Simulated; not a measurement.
# Random rutile alloy of SiO2 and TiO2 (480 atoms): from LDA to hybrid functionals, part 2 of 3

What does exact exchange change in random rutile alloy of SiO2 and TiO2 (480 atoms)?

Kohn-Sham DFT, PBE, PAW (set soft_2), plane waves.

The cell: 133 Si, 320 O and 27 Ti. The host structure and its lattice constant were typed by rule, without a check against the phase diagram. The Brillouin zone is sampled at Γ only, in a cell whose shortest periodic width is 14 Å.

So far. Step 3 (Functional HSE06): Forces differ from the reference by 82 meV/Å r.m.s., 5.4 % of their size; the pressure by -11 GPa and the gap by +1.9 eV. It took 3.3 min and 22 cycles; the reference's time can't be set against it, since the two runs asked for unlike analyses. Step 4 (Functional r2SCAN (500 eV)): Forces differ from the reference by 78 meV/Å r.m.s., 5.2 % of their size; the pressure by -8.6 GPa and the gap by +0.51 eV.

### 5. Functional LDA

LDA has no gradient correction and tends to overbind.

This step: Kohn-Sham DFT, LDA, PAW (set soft_2), plane waves.

input.yaml

```yaml
crystal:
  lattice:
    - [16.996, 0.0, 0.0]
    - [0.0, 16.996, 0.0]
    - [0.0, 0.0, 13.573]
  atoms:
    [... the 480 atom lines of step 2 ...]
kpoints:
  mp_grid: { grid: [1, 1, 1] }
hamiltonian:
  xc: lda
scf:
  occupations: { method: fixed }
output:
  forces: true
  stress: true
  populations: true
  dos:
    method: { smearing: { sigma: 0.08 } }
    de: 0.1
    projected: { site_lists: { O: [O], Si: [Si], Ti: [Ti] } }
  eigenvalues: true
```

The run is started by

```console
$ dft run input.yaml --threads 32 --pin off --max-ram 92160MiB --backend cuda --events-out ev --progress --plain --runs-dir out --max-vram 78GiB
```

What it wrote:

```text
[...]
GPU FFT provider: cuFFT
GPU libraries: cuBLAS 13.8.1, cuFFT 12.4.0, cuSOLVER 12.3.2
[...]
Crystal: 480 atoms, lattice volume = 3920.751 Å³
Basis set: ecut = 420 eV, 76613 PW (Γ)
Bands: 1868, of which v1, the nominal top of the filled ones, is band 1388 counted from 1 (1387 counted from 0)
Symmetry: 1 space group operations
[...]
k-points: 1
[...]
GPU buffer pool allocated for 1382400 grid points (all kernels)
[...]
SCF iter   1: F=—  HF=-325323.633293 eV  |F-HF|=—  |Δ(HF+E_count)|=         —  Δρ=1.61e-2  dr2=8.65e0  ethr=1.77e-3  ⟨swp⟩=5.0  Hψ=6673  notcnv=0  defer=473
[...]
SCF iter   9: F=—  HF=-325320.837806 eV  |F-HF|=—  |Δ(HF+E_count)|=   3.88e-7  Δρ=4.88e-6  dr2=7.85e-7  ethr=1.03e-10  ⟨swp⟩=2.0  Hψ=2753  notcnv=0  defer=478
SCF iter  10: F=-325320.837806 eV  HF=-325320.837806 eV  |F-HF|=3.56e-8  |Δ(HF+E_count)|=   1.52e-7  Δρ=1.54e-6  dr2=6.98e-8  ethr=3.60e-12  ⟨swp⟩=20.0  Hψ=12427  notcnv=0
SCF 1 converged in 10 iterations: F = -325320.837806 eV  dr2 = 6.98e-8
[...]
SCF converged after 10 iterations
Free energy (F): -325320.837806 eV
[...]
Internal energy: -325320.837806 eV  (E = F + TS)
E sigma→0 (E₀):  -325320.837806 eV
Fermi energy:    10.083383 eV
[...]
Σ components = -325320.837806   (vs F -325320.837806, Δ=0.00e0)
--- Forces (eV/Å), atoms counted from 1 ---
[... 480 lines of forces left out ...]
  max |Σ_I F_I| component: 9.33e-5 eV/Å
--- Stress (GPa, compression-positive) ---
        0.074863      -0.099359      -0.080793
       -0.099359      -0.112438      -0.071187
       -0.080793      -0.071187       1.448887
  P = ⅓ Tr σ = 0.4704 GPa (4.704 kbar)
--- Band table (eV) ---
[... left out ...]
--- Löwdin populations: 480 sites ---
  site symbol       q [e]
[... 480 lines, one an atom, left out ...]
  spilling = 0.010296 (of n_electrons = 2776.000000)
```

The job ended after 5.5 s (1 × NVIDIA GB200 with 32 threads of Arm Neoverse V2, shared host; peak memory 2.3 GiB).

That memory is the host's; the program planned up to 18.3 GiB on the GPU.

Forces differ from the reference by 97 meV/Å r.m.s., 6.4 % of their size; the pressure by -15 GPa and the gap by -0.15 eV.

### 6. Functional HSE06, support functions

HSE06 mixes in a quarter of exact exchange at short range, which counters self-interaction, at a higher cost. Besides, the program derives a nominal cutoff of 464 eV for this run, against the reference's 420 and the basis becomes support functions.

This step: Kohn-Sham DFT, HSE06, PAW (set soft_2), localised support functions (medium).

input.yaml, the sections that differ from step 5:

```yaml
hamiltonian:
  xc: hse06
scf:
  occupations: { method: fixed }
  eigensolver: { kind: { support_functions: { accuracy: medium } } }
  max_iter: 150
output:
  forces: true
  stress: true
  populations: true
  dos:
    method: { smearing: { sigma: 0.08 } }
    de: 0.1
    projected: { site_lists: { O: [O], Si: [Si], Ti: [Ti] } }
# crystal, kpoints: as in step 5
```

The run is started by

```console
$ dft run input.yaml --threads 32 --pin off --max-ram 143360MiB --backend cuda --events-out ev --progress --plain --runs-dir out
```

What it wrote:

```text
Warning: scf.eigensolver.kind.support_functions: disabling space-group detection — the functions' gradient is summed over unrotated k-points, so no spatial operation reduces the k-mesh or symmetrises the density; time reversal is kept, so that k and −k are solved as one point where they differ and the mesh holds both, and exact exchange and, on two spinor components, a DFT+U term hold to it where the run has them: [...]
Warning: basis.ecutwfc = 464 eV, auto-derived: no grid that the accuracy of the support functions lays serves the files at the lower one that their records recommend; a deck with other species or settings can derive another value
settings of this run that can trade accuracy for cost: scf.eigensolver.kind.support_functions [...]
[...]
GPU FFT provider: cuFFT
GPU libraries: cuBLAS 13.8.1, cuFFT 12.4.0, cuSOLVER 12.3.2
[...]
Crystal: 480 atoms, lattice volume = 3920.751 Å³
Basis set: ecut = 464 eV, 89015 PW (Γ), exchange–correlation on 240×240×240 points (8 copies of the dense FFT grid, shifted against one another)
Bands: 1666, of which v1, the nominal top of the filled ones, is band 1388 counted from 1 (1387 counted from 0)
Symmetry: 1 space group operations
k-points: 1
[...]
GPU buffer pool allocated for 1728000 grid points (all kernels)
Eigensolver: Support functions (medium, 96×96×84 points, laid for a spacing of at most 0.183426 Å, radius 3.527779 Å, 1 species' potentials softened for the grid, 3 wholly corrected for its errors in the mean over positions, 3 with the egg-box correction, [...]
[...]
Frozen-core exchange: fock
SCF iter   1: F=—  HF=-334095.850643 eV  |F-HF|=—  |Δ(HF+E_count)|=         —  Δρ=1.61e-1  dr2=1.30e3  ethr=1.00e-1
[...]
SCF iter  14: F=—  HF=-334092.540419 eV  |F-HF|=—  |Δ(HF+E_count)|=   4.60e-3  Δρ=4.85e-6  dr2=1.02e-6  ethr=1.75e-10  κ⁻¹=8.2e-6(r=8)
SCF iter  15: F=-334092.544341 eV  HF=-334092.544341 eV  |F-HF|=1.38e-7  |Δ(HF+E_count)|=   3.92e-3  Δρ=2.18e-6  dr2=2.29e-7  ethr=3.69e-11
No other occupation of the levels around the gap (4.330 eV) was tried. Of the excitations found among 13 occupied and 13 unoccupied levels over 5.65 eV the one that comes closest to being self-consistent, from an occupied level near O atom 75 (99 % of it band 1387) into an unoccupied one near Ti atom 330 (95 % of it band 1388), [...]
SCF 1 converged in 15 iterations: F = -334092.612728 eV  dr2 = 2.29e-7
[...]
WARN: the highest levels that this run reads, those above 17.620 eV (absolute, not from the Fermi level), are not checked for states that the support functions miss: one can be lacking among them
output.dos: on the support functions the solved levels are converged up to 9.044 eV from the Fermi level, so that the curves end at 8.532 eV, below the run's highest bands: a larger scf.n_extra_bands or scf.max_iter (beside forces or a stress its default or more) can extend them
SCF converged after 15 iterations
[...]
Free energy (F): -334092.612728 eV
Frozen-core exchange: fock
[...]
Internal energy: -334092.612728 eV  (E = F + TS)
E sigma→0 (E₀):  -334092.612728 eV
Fermi energy:    9.095826 eV
[...]
Σ components = -334092.612728   (vs F -334092.612728, Δ=0.00e0)
Long-range exchange: its coarse grid errs by some 3.9e-4 eV a cell, by an estimate without the compensation charges of PAW files and what lies past its reach
--- Forces (eV/Å), atoms counted from 1 ---
[... 480 lines of forces left out ...]
  max |Σ_I F_I| component: 1.82e-3 eV/Å
--- Stress (GPa, compression-positive) ---
        4.188754      -0.149230      -0.055521
       -0.149232       3.987051      -0.075404
       -0.055520      -0.075404       4.755017
  P = ⅓ Tr σ = 4.3103 GPa (43.103 kbar)
--- Band table (eV) ---
[... left out ...]
  guard bands above this table: 156 of the run's 1666 bands (output.publish_guard_bands: true publishes all)
--- Löwdin populations: 480 sites ---
  site symbol       q [e]
[... 480 lines, one an atom, left out ...]
  spilling = 0.010235 (of n_electrons = 2776.000000)
```

The job ended after 53 s (1 × NVIDIA GB200 with 32 threads; peak memory 5.3 GiB; 2.1 min of CPU time).

That memory is the host's; the program planned up to 29 GiB on the GPU.

The program notes that the band table was not solved further than the SCF left it, no search for missed states was made and it switched symmetry off.

Keys that differ from the reference: hamiltonian.xc = "hse06", support_functions.accuracy = "medium" and scf.max_iter = 150.

Forces differ from the reference by 82 meV/Å r.m.s., 5.4 % of their size; the pressure by -11 GPa and the gap by +1.9 eV. It took 53 s and 15 cycles; the reference's time can't be set against it, since the two runs asked for unlike analyses. The two runs also began from different starting densities, which bears on cycles and time. Against plane waves with the same functional the forces differ by 1.4 meV/Å r.m.s.

### 7. Functional PBE0

PBE0 mixes in a quarter of exact exchange at all ranges.

This step: Kohn-Sham DFT, PBE0, PAW (set soft_2), plane waves.

input.yaml, the sections that differ from step 6:

```yaml
hamiltonian:
  xc: pbe0
scf:
  occupations: { method: fixed }
output:
  forces: true
  stress: true
  populations: true
  dos:
    method: { smearing: { sigma: 0.08 } }
    de: 0.1
    projected: { site_lists: { O: [O], Si: [Si], Ti: [Ti] } }
  eigenvalues: true
# crystal, kpoints: as in step 6
```

What it wrote:

```text
[...]
Crystal: 480 atoms, lattice volume = 3920.751 Å³
Basis set: ecut = 420 eV, 76613 PW (Γ), exchange–correlation on 240×240×192 points (8 copies of the dense FFT grid, shifted against one another)
Bands: 1868, of which v1, the nominal top of the filled ones, is band 1388 counted from 1 (1387 counted from 0)
Symmetry: 1 space group operations
[...]
k-points: 1
[...]
SCF iter   1: F=—  HF=-334054.891040 eV  |F-HF|=—  |Δ(HF+E_count)|=         —  Δρ=4.20e-3  dr2=9.55e-1  ethr=1.77e-3  ⟨swp⟩=13.0  Hψ=9576  notcnv=0
[...]
SCF iter   2: F=—  HF=-334054.954416 eV  |F-HF|=—  |Δ(HF+E_count)|=   6.34e-2  Δρ=3.43e-3  dr2=7.22e-1  ethr=3.44e-5  ⟨swp⟩=7.0  Hψ=6170  notcnv=0  defer=1
[...]
SCF iter   6: F=-334054.818135 eV  HF=-334054.818216 eV  |F-HF|=8.04e-5  |Δ(HF+E_count)|=   3.64e-4  Δρ=9.59e-5  dr2=2.41e-4  ethr=2.36e-8  ⟨swp⟩=5.0  Hψ=5750  notcnv=0
SCF 1 stopped early in 6 iterations: F = -334054.818135 eV  dr2 = 2.41e-4
[...]
Exchange kernel: α = 0.2500, full range, Wigner–Seitz truncation, v(0) = 8475.4379 eV·Å³, q-mesh 1×1×1, nearest image of the exchange supercell L = 13.57 Å, pair-density grid 90×90×72, without the augmentation charges, whose exchange is taken in its separable form (sized by the pseudopotential files, [...]
Frozen-core exchange: fock
SCF iter   1: F=—  HF=-334150.906340 eV  |F-HF|=—  |Δ(HF+E_count)|=         —  Δρ=1.56e-2  dr2=1.26e1  ethr=8.68e-8  ⟨swp⟩=12.0  Hψ=14720  notcnv=0  reapply=1
[...]
SCF iter   2: F=—  HF=-334148.191204 eV  |F-HF|=—  |Δ(HF+E_count)|=    2.72e0  Δρ=1.04e-2  dr2=5.46e0  ethr=8.68e-8  ⟨swp⟩=9.0  Hψ=11165  notcnv=0
[...]
SCF iter   7: F=-334148.683977 eV  HF=-334148.684023 eV  |F-HF|=4.59e-5  |Δ(HF+E_count)|=   3.99e-4  Δρ=9.14e-5  dr2=2.95e-4  ethr=6.84e-8  ⟨swp⟩=3.0  Hψ=4354  notcnv=0
SCF 2 stopped early in 7 iterations: F = -334148.683977 eV  dr2 = 2.95e-4
[...]
hybrid outer 1: dexx = +1.712e0 eV, tail = 2.52e-3 eV
[...]
Frozen-core exchange: fock
SCF iter   1: F=—  HF=-334148.663395 eV  |F-HF|=—  |Δ(HF+E_count)|=         —  Δρ=9.80e-5  dr2=3.93e-4  ethr=4.54e-7  ⟨swp⟩=6.0  Hψ=4412  notcnv=0
[...]
SCF iter   7: F=-334148.663332 eV  HF=-334148.663332 eV  |F-HF|=1.98e-9  |Δ(HF+E_count)|=   2.10e-8  Δρ=5.86e-7  dr2=8.11e-9  ethr=4.75e-11 (applied; sched 2.87e-12)  ⟨swp⟩=2.0  Hψ=4114  notcnv=0
SCF 3 converged in 7 iterations: F = -334148.663332 eV  dr2 = 8.11e-9
[...]
Frozen-core exchange: fock
SCF iter   1: F=—  HF=-334148.663335 eV  |F-HF|=—  |Δ(HF+E_count)|=         —  Δρ=1.87e-6  dr2=6.47e-8  ethr=8.93e-11  ⟨swp⟩=12.0  Hψ=7336  notcnv=0  reapply=1
[...]
SCF iter   2: F=-334148.663335 eV  HF=-334148.663335 eV  |F-HF|=7.57e-10  |Δ(HF+E_count)|=   1.92e-8  Δρ=6.87e-7  dr2=6.06e-9  ethr=4.75e-11 (applied; sched 1.86e-12)  ⟨swp⟩=2.0  Hψ=4114  notcnv=0
SCF 4 converged in 2 iterations: F = -334148.663335 eV  dr2 = 6.06e-9
[...]
Free energy (F): -334148.663335 eV
Frozen-core exchange: fock
[...]
Internal energy: -334148.663335 eV  (E = F + TS)
E sigma→0 (E₀):  -334148.663335 eV
Fermi energy:    8.695974 eV
[...]
Σ components = -334148.663335   (vs F -334148.663335, Δ=0.00e0)
--- Forces (eV/Å), atoms counted from 1 ---
[... 480 lines of forces left out ...]
  max |Σ_I F_I| component: 1.76e-5 eV/Å
--- Stress (GPa, compression-positive) ---
        4.155213      -0.148398      -0.054503
       -0.148398       3.953280      -0.075483
       -0.054503      -0.075483       4.827270
  P = ⅓ Tr σ = 4.3119 GPa (43.119 kbar)
--- Band table (eV) ---
[... left out ...]
--- Löwdin populations: 480 sites ---
  site symbol       q [e]
[... 480 lines, one an atom, left out ...]
  spilling = 0.010189 (of n_electrons = 2776.000000)
```

Run time: 3 min. Hardware: 1 × NVIDIA GB200 with 32 threads; peak memory 39 GiB; 57 min of CPU time.

That memory is the host's.

Forces differ from the reference by 82 meV/Å r.m.s., 5.5 % of their size; the pressure by -11 GPa and the gap by +2.7 eV. It took 3 min and 22 cycles; the reference's time can't be set against it, since the two runs asked for unlike analyses.

### 8. Functional PBEsol

PBEsol restores the gradient expansion of exchange for slowly varying densities and usually gives shorter bonds in solids than PBE.

This step: Kohn-Sham DFT, PBEsol, PAW (set soft_2), plane waves.

Edit input.yaml of step 7 so:

```diff
@@ -10,3 +10,3 @@
 hamiltonian:
-  xc: pbe0
+  xc: pbesol
 scf:
```

What it wrote:

```text
[...]
GPU FFT provider: cuFFT
GPU libraries: cuBLAS 13.8.1, cuFFT 12.4.0, cuSOLVER 12.3.2
[...]
Crystal: 480 atoms, lattice volume = 3920.751 Å³
Basis set: ecut = 420 eV, 76613 PW (Γ), exchange–correlation on 240×240×192 points (8 copies of the dense FFT grid, shifted against one another)
Bands: 1868, of which v1, the nominal top of the filled ones, is band 1388 counted from 1 (1387 counted from 0)
Symmetry: 1 space group operations
[...]
k-points: 1
[...]
GPU buffer pool allocated for 1382400 grid points (all kernels)
[...]
SCF iter   1: F=—  HF=-329409.224236 eV  |F-HF|=—  |Δ(HF+E_count)|=         —  Δρ=1.51e-2  dr2=6.70e0  ethr=1.77e-3  ⟨swp⟩=5.0  Hψ=6674  notcnv=0  defer=473
[...]
SCF iter  10: F=—  HF=-329406.991975 eV  |F-HF|=—  |Δ(HF+E_count)|=   2.48e-8  Δρ=1.89e-6  dr2=1.14e-7  ethr=2.08e-11  ⟨swp⟩=2.0  Hψ=2781  notcnv=0  defer=478
SCF iter  11: F=-329406.991975 eV  HF=-329406.991975 eV  |F-HF|=8.73e-10  |Δ(HF+E_count)|=   4.25e-9  Δρ=4.53e-7  dr2=6.63e-9  ethr=3.60e-12  ⟨swp⟩=21.0  Hψ=11054  notcnv=0
SCF 1 converged in 11 iterations: F = -329406.991975 eV  dr2 = 6.63e-9
[...]
SCF converged after 11 iterations
Free energy (F): -329406.991975 eV
[...]
Internal energy: -329406.991975 eV  (E = F + TS)
E sigma→0 (E₀):  -329406.991975 eV
Fermi energy:    10.308586 eV
[...]
Σ components = -329406.991975   (vs F -329406.991975, Δ=0.00e0)
--- Forces (eV/Å), atoms counted from 1 ---
[... 480 lines of forces left out ...]
  max |Σ_I F_I| component: 3.47e-6 eV/Å
--- Stress (GPa, compression-positive) ---
        7.354176      -0.115282      -0.098451
       -0.115282       7.167059      -0.061739
       -0.098451      -0.061739       9.486513
  P = ⅓ Tr σ = 8.0026 GPa (80.026 kbar)
--- Band table (eV) ---
[... left out ...]
--- Löwdin populations: 480 sites ---
  site symbol       q [e]
[... 480 lines, one an atom, left out ...]
  spilling = 0.010254 (of n_electrons = 2776.000000)
```

Wall time 5.5 s (1 × NVIDIA GB200 with 32 threads); peak memory 2.6 GiB; 18 s of CPU time.

That memory is the host's; the program planned up to 18.3 GiB on the GPU.

Forces differ from the reference by 54 meV/Å r.m.s., 3.6 % of their size; the pressure by -7.1 GPa and the gap by -0.074 eV.

### 9. Functional B3LYP

B3LYP mixes in a fifth of exact exchange at all ranges, with LYP correlation.

This step: Kohn-Sham DFT, B3LYP, PAW (set soft_2), plane waves.

Edit input.yaml of step 8 so:

```diff
@@ -10,3 +10,3 @@
 hamiltonian:
-  xc: pbesol
+  xc: b3lyp
 scf:
```

What it wrote:

```text
[...]
Crystal: 480 atoms, lattice volume = 3920.751 Å³
Basis set: ecut = 420 eV, 76613 PW (Γ), exchange–correlation on 240×240×192 points (8 copies of the dense FFT grid, shifted against one another)
Bands: 1868, of which v1, the nominal top of the filled ones, is band 1388 counted from 1 (1387 counted from 0)
Symmetry: 1 space group operations
[...]
k-points: 1
[...]
SCF iter   1: F=—  HF=-335258.293867 eV  |F-HF|=—  |Δ(HF+E_count)|=         —  Δρ=2.22e-2  dr2=1.30e1  ethr=1.77e-3  ⟨swp⟩=13.0  Hψ=9344  notcnv=0
[...]
SCF iter   2: F=—  HF=-335255.218491 eV  |F-HF|=—  |Δ(HF+E_count)|=    3.08e0  Δρ=1.00e-2  dr2=4.13e0  ethr=4.67e-4  ⟨swp⟩=5.0  Hψ=5768  notcnv=0
[...]
SCF iter   7: F=-335254.275876 eV  HF=-335254.276175 eV  |F-HF|=2.99e-4  |Δ(HF+E_count)|=   4.03e-4  Δρ=9.55e-5  dr2=4.17e-4  ethr=3.21e-8  ⟨swp⟩=4.0  Hψ=5495  notcnv=0
SCF 1 stopped early in 7 iterations: F = -335254.275876 eV  dr2 = 4.17e-4
[...]
Frozen-core exchange: fock
SCF iter   1: F=—  HF=-335440.823999 eV  |F-HF|=—  |Δ(HF+E_count)|=         —  Δρ=1.36e-2  dr2=9.84e0  ethr=1.50e-7  ⟨swp⟩=12.0  Hψ=14108  notcnv=0  reapply=1
[...]
SCF iter   2: F=—  HF=-335438.774451 eV  |F-HF|=—  |Δ(HF+E_count)|=    2.05e0  Δρ=8.37e-3  dr2=3.92e0  ethr=1.50e-7  ⟨swp⟩=9.0  Hψ=10631  notcnv=0
[...]
SCF iter   8: F=-335438.908482 eV  HF=-335438.908492 eV  |F-HF|=9.94e-6  |Δ(HF+E_count)|=   5.71e-5  Δρ=2.10e-5  dr2=8.97e-5  ethr=1.18e-8  ⟨swp⟩=4.0  Hψ=5785  notcnv=0
SCF 2 stopped early in 8 iterations: F = -335438.908482 eV  dr2 = 8.97e-5
[...]
hybrid outer 1: dexx = +8.987e-1 eV, tail = 9.59e-4 eV
[...]
Frozen-core exchange: fock
SCF iter   1: F=—  HF=-335438.897756 eV  |F-HF|=—  |Δ(HF+E_count)|=         —  Δρ=5.62e-5  dr2=1.13e-4  ethr=1.73e-7  ⟨swp⟩=7.0  Hψ=4410  notcnv=0
[...]
SCF iter   6: F=-335438.897746 eV  HF=-335438.897746 eV  |F-HF|=3.61e-9  |Δ(HF+E_count)|=   4.27e-8  Δρ=4.62e-7  dr2=6.66e-9  ethr=2.53e-11 (applied; sched 7.25e-12)  ⟨swp⟩=3.0  Hψ=4121  notcnv=0
SCF 3 converged in 6 iterations: F = -335438.897746 eV  dr2 = 6.66e-9
[...]
Frozen-core exchange: fock
SCF iter   1: F=—  HF=-335438.897748 eV  |F-HF|=—  |Δ(HF+E_count)|=         —  Δρ=1.12e-6  dr2=3.10e-8  ethr=3.15e-11 (applied; sched 2.72e-11)  ⟨swp⟩=13.0  Hψ=7172  notcnv=0  reapply=1
SCF iter   2: F=-335438.897748 eV  HF=-335438.897748 eV  |F-HF|=2.79e-9  |Δ(HF+E_count)|=   7.68e-9  Δρ=3.47e-7  dr2=3.61e-9  ethr=4.63e-11 (applied; sched 1.03e-12)  ⟨swp⟩=2.0  Hψ=4114  notcnv=0
SCF 4 converged in 2 iterations: F = -335438.897748 eV  dr2 = 3.61e-9
[...]
Free energy (F): -335438.897748 eV
Frozen-core exchange: fock
[...]
Internal energy: -335438.897748 eV  (E = F + TS)
E sigma→0 (E₀):  -335438.897748 eV
Fermi energy:    9.140099 eV
[...]
Σ components = -335438.897748   (vs F -335438.897748, Δ=0.00e0)
--- Forces (eV/Å), atoms counted from 1 ---
[... 480 lines of forces left out ...]
  max |Σ_I F_I| component: 1.02e-4 eV/Å
--- Stress (GPa, compression-positive) ---
       10.037466      -0.136571      -0.044460
       -0.136571       9.829773      -0.083200
       -0.044461      -0.083201      11.686679
  P = ⅓ Tr σ = 10.5180 GPa (105.180 kbar)
--- Band table (eV) ---
[... left out ...]
--- Löwdin populations: 480 sites ---
  site symbol       q [e]
[... 480 lines, one an atom, left out ...]
  spilling = 0.009870 (of n_electrons = 2776.000000)
```

Run time: 3 min. Hardware: 1 × NVIDIA GB200 with 32 threads; peak memory 38 GiB; 57 min of CPU time.

That memory is the host's.

Forces differ from the reference by 96 meV/Å r.m.s., 6.4 % of their size; the pressure by -4.6 GPa and the gap by +2.2 eV. It took 3 min and 23 cycles; the reference's time can't be set against it, since the two runs asked for unlike analyses.

(Continued in part 3 of 3.)

[Logs are printed without paths, hosts, clocks, repeated set-up lines and the standing remarks that a program may print on its own settings, such as how far it seeks lower states.]

[Hosts, paths, dates, database ids (printed as entryN), source tags and the programs' standing remarks are cut or masked in the printed files.]
